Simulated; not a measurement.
# Band gap of AlN polytypes against hexagonality: 15R, 2H and a cubic well in 4H

AlN normally crystallises as wurtzite, the stacking 2H. Cubic 3C can be grown as thin films, and the longer stackings treated here are hypothetical as bulk crystals. All have the same atoms and nearly the same bonds, yet their gaps differ, so a slab stacked wrongly in a film or device can trap electrons. A rule linking the gap to the stacking would show how strongly. Does a straight line in the share of hexagonal layers serve, what does it give for 15R and 2H, and how deep a well is a thin cubic inclusion in 4H?

| quantity | symbol | value | unit | origin |
| --- | --- | --- | --- | --- |
| hexagonality of 15R (ABCBACABACBCACB) | h^* | 0.4 | – | counted from the sequence |
| thickness of a cubic inclusion | L | 3 | nm | chosen condition |
| mass along the stacking axis, assumed | m^* | 0.35 | m₀ | chosen condition |

Constants: ħ^2/2m_0 = 3.81 eV Å².

The first entry is the tutor's count, which the student did not have. The gaps below were computed with the r2SCAN functional.

Gap Y against the hexagonality X; u = X less its mean, w = Y less its mean; the sums of the last two columns are S_xx and S_xy (computed: unnamed code, plane waves, PAW, r2SCAN, cell and atoms relaxed, smallest gap on the mesh and on lines of high symmetry):

| stacking | X | Y (eV) | u | w | u² | u·w |
| --- | --- | --- | --- | --- | --- | --- |
| 3C | 0.000 | 3.934 | −0.2707 | −0.3883 | 0.07328 | 0.10511 |
| 8H | 0.250 | 4.258 | −0.0207 | −0.0643 | 0.00043 | 0.00133 |
| 6H | 0.333 | 4.435 | 0.0623 | 0.1127 | 0.00388 | 0.00702 |
| 4H | 0.500 | 4.662 | 0.2293 | 0.3397 | 0.05258 | 0.07789 |
| sum | 1.083 | 17.289 |  |  | 0.13017 | 0.19135 |
| mean | 0.2707 | 4.3223 |  |  |  |  |

## A student's solution (contains a mistake)

*The gap is taken as a straight line in h. Least squares on the four polytypes gives*

b = S_xy/S_xx = 0.19135/0.13017 = 1.470 eV

a = Ȳ − b X̄ = 4.3223 − 1.470 × 0.2707 = 3.9244 eV

*The name 15R means 15 per cent hexagonal, so h = 0.15 and*

E = 3.9244 + 1.470 × 0.15 = 4.145 eV

*This lies between the gaps of 3C and 4H, as it should.*

## Tutor's comments: hexagonality is counted from the stacking

The slope and intercept are right, but the value of h is not. The number in a polytype's name is the count of layers in the repeat. By the student's rule 3C would have h = 0.03, although it has no hexagonal layer at all, and 4H would be less hexagonal than 8H, against the table. The student's final check was too loose to catch this.

A layer is hexagonal if its two neighbours lie over each other, and cubic otherwise. In 15R the sequence is ABCBACABACBCACB, closed on itself. The first A stands between B and B and is hexagonal; the next B stands between A and C and is cubic. Continuing gives the pattern hchcc three times over:

h* = 6/15 = 0.4

## Why the gap rises, and how the line is fitted

Runs of cubic layers act as wells for the lowest conduction state. Shorter runs confine it more, so its energy rises with h. If the state were spread evenly over all layers, it would feel their average, which is linear in h. A real state can gather in the longer cubic runs and lower its energy, so the straight line, the empirical form of Choyke, Hamilton and Patrick, is not exact.

The fit minimises

Q = Σ (Yᵢ − a − b Xᵢ)²

Setting ∂Q/∂a = 0 gives Σ (Yᵢ − a − b Xᵢ) = 0, hence

a = Ȳ − b X̄

With this a, each residual is wᵢ − b uᵢ, where uᵢ and wᵢ are the deviations from the means. The condition ∂Q/∂b = 0 then becomes

Σ uᵢ (wᵢ − b uᵢ) = 0, so b = S_xy/S_xx

These are the student's formulas. The residuals are as follows.

Residuals of the line, Y less (intercept + slope × X) (arithmetic):

| X | Y | line | residual |
| --- | --- | --- | --- |
| 0.000 | 3.934 | 3.9244 | 0.0096 |
| 0.250 | 4.258 | 4.2919 | −0.0339 |
| 0.333 | 4.435 | 4.4139 | 0.0211 |
| 0.500 | 4.662 | 4.6594 | 0.0026 |

Two parameters have been fitted to n = 4 points, so the squared residuals are summed and divided by n − 2 = 2. The root is the scatter:

s = √(Σ rᵢ²/(n − 2)) = 0.029 eV

The line now gives, for 15R and for 2H (h = 1),

E* = a + b h* = 3.9244 + 1.470 × 0.4 = 4.512 eV

E₂H = a + b = 3.9244 + 1.470 = 5.394 eV

The first replaces the student's 4.145 eV and is an interpolation. The second reaches to twice the fitted range.

## A cubic slab in 4H as a square well

On the line, 4H and 3C differ by half the slope:

ΔE = b/2 = 1.470/2 = 0.735 eV

The whole difference is assigned to the conduction band, V₀ = ΔE, and the band edges on both sides are assumed to belong to the same valley with the same mass. Along the stacking axis z,

−(ħ²/2m*) ψ″ + V(z) ψ = E ψ

with V = 0 for |z| < L/2 and V = V₀ outside. The ground state is even: cos kz inside and a multiple of exp(−κ|z|) outside, with

ħ²k²/(2m*) = E and ħ²κ²/(2m*) = V₀ − E

Continuity of ψ and ψ′ at z = L/2 requires

k tan(kL/2) = κ

From here on u no longer means the deviation used in the fit: let u = kL/2 and u₀² = m* V₀ L²/(2ħ²). Adding the two energy equations gives (κL/2)² = u₀² − u², so

u tan u = √(u₀² − u²)

Squaring, and using 1 + tan² u = 1/cos² u, leaves for 0 < u < π/2

u = u₀ cos u

For infinite walls u = π/2, and the energy is

E_∞ = (ħ²/2m₀)(π/L)²/(m*/m₀)

With L = 3 nm = 30 Å,

E_∞ = 3.81 × (π/30)²/0.35 = 0.119 eV

The definitions of u₀ and E_∞ combine to

u₀ = (π/2) √(V₀/E_∞) = (π/2) √(0.735/0.119) = 3.90

The root is found by bisection: u − 3.90 cos u is negative at 0 and positive at π/2, and halving the interval repeatedly gives u = 1.25. Since E = V₀ (u/u₀)², the state lies below the barrier by

E_b = V₀ [1 − (u/u₀)²] = 0.735 × [1 − (1.25/3.90)²] = 0.659 eV

The confinement energy is only 0.076 eV and varies more weakly than 1/m*, so an error of a quarter in the assumed mass moves E_b by roughly 0.02 eV. The band alignment matters far more. A valence offset can make the well deeper or shallower, and polarisation charges at the two boundaries tilt its floor. In nitrides that tilt may be comparable with the well depth itself. The binding energy is therefore an estimate for a flat well, untested here.

| step | symbol | value | unit |
| --- | --- | --- | --- |
| slope | b | 1.470 | eV |
| gap at zero hexagonality, from the line | a | 3.9244 | eV |
| scatter about the line | s | 0.029 | eV |
| gap of 15R | E^* | 4.512 | eV |
| gap of 2H by the same line | E_2H | 5.394 | eV |
| gap difference between 4H and 3C on the line | ΔE | 0.735 | eV |
| confinement energy with infinite walls | E_∞ | 0.119 | eV |
| well-strength parameter, all of ΔE taken in the conduction band | u_0 | 3.90 | – |
| root of u = u₀ cos u | u | 1.25 | – |
| binding energy of the lowest state below the barrier | E_b | 0.659 | eV |

## The line against the full calculations

| quantity | by hand | reference | unit | hand value less reference |
| --- | --- | --- | --- | --- |
| gap of 15R | 4.512 | 4.464 (a) | eV | +0.048 (+1.1 %) |
| gap of 2H, extrapolated | 5.394 | 4.874 (a) | eV | +0.520 (+10.7 %) |

(a) Full calculation: unnamed code, plane waves, PAW, r2SCAN, cell and atoms relaxed, smallest gap on the mesh and on lines of high symmetry.

The references are r2SCAN calculations of the same kind as those fitted. They test the line, not the functional, which understates all these gaps by a similar amount. The slope and the well depth suffer less from this than the gaps themselves.

For 15R the line is 0.048 eV too high. The small percentage flatters it, because the neighbours 6H and 4H are only about 0.23 eV apart. The miss is less than twice the scatter of the line, but the computed gaps are not random readings, and the stacking suggests a cause. The cubic runs of 15R are alternately two layers and one layer long, so its longest run equals that of 6H. Its computed gap is only 0.029 eV above that of 6H, where the line expects a rise of about 0.10 eV. This supports the view that the electron favours the double cubic layers, which h alone does not register. The four fitted polytypes cannot separate the two effects, since in their usual stackings the cubic runs shorten steadily as h grows.

For 2H the line is 0.520 eV too high, far beyond its scatter. From 4H to 2H the computed gap rises by about 0.21 eV, where the line has 0.735 eV. The cause is a change of conduction valley. In the full calculations the conduction minimum lies at the zone boundary from 3C to 4H, but at the zone centre in 2H. The zone-centre state hardly depends on the stacking: it stays between about 4.8 and 4.9 eV above the valence top throughout. It therefore caps the gap, while the line continues the rise of the zone-boundary state, which in 2H lies at about 5.6 eV, higher even than the line. In the stacking 9R, with two hexagonal layers in three and not used in the fit, the zone-centre state is already the lower one, so the change falls between 4H and 9R.

## What this says of AlN

The gap is nearly linear in hexagonality from 3C to 4H, with departures of a few hundredths of an eV that depend on how the cubic layers are grouped. It is not linear as far as 2H, where a different conduction state sets the gap. A cubic inclusion in 4H is a well about 0.7 eV deep if the offset lies wholly in the conduction band and the polarisation fields are screened. The same line should not be used for an inclusion in ordinary wurtzite AlN.

Measured cost of this study's runs, whether or not they are used above (cell relaxation and bands, r2SCAN, AlN, cutoff 600 eV), on shared hosts:

| atoms | k-mesh | hardware | wall time |
| --- | --- | --- | --- |
| 2 | 13×13×13 | 4 threads of Arm Neoverse V1 | 7.8 s |
| 16 | 12×12×2 | 4 threads of Arm Neoverse V1 | 2.4 min |
| 12 | 12×12×3 | 4 threads of Arm Neoverse V1 | 65 s |
| 10 | 12×12×12 | 4 threads of Arm Neoverse V1 | 3.2 min |
| 8 | 12×12×4 | 4 threads of Arm Neoverse V1 | 60 s |
| 6 | 12×12×12 | 4 threads of Arm Neoverse N1 | 2.9 min |
| 4 | 12×12×7 | 4 threads of Arm Neoverse N1 | 41 s |
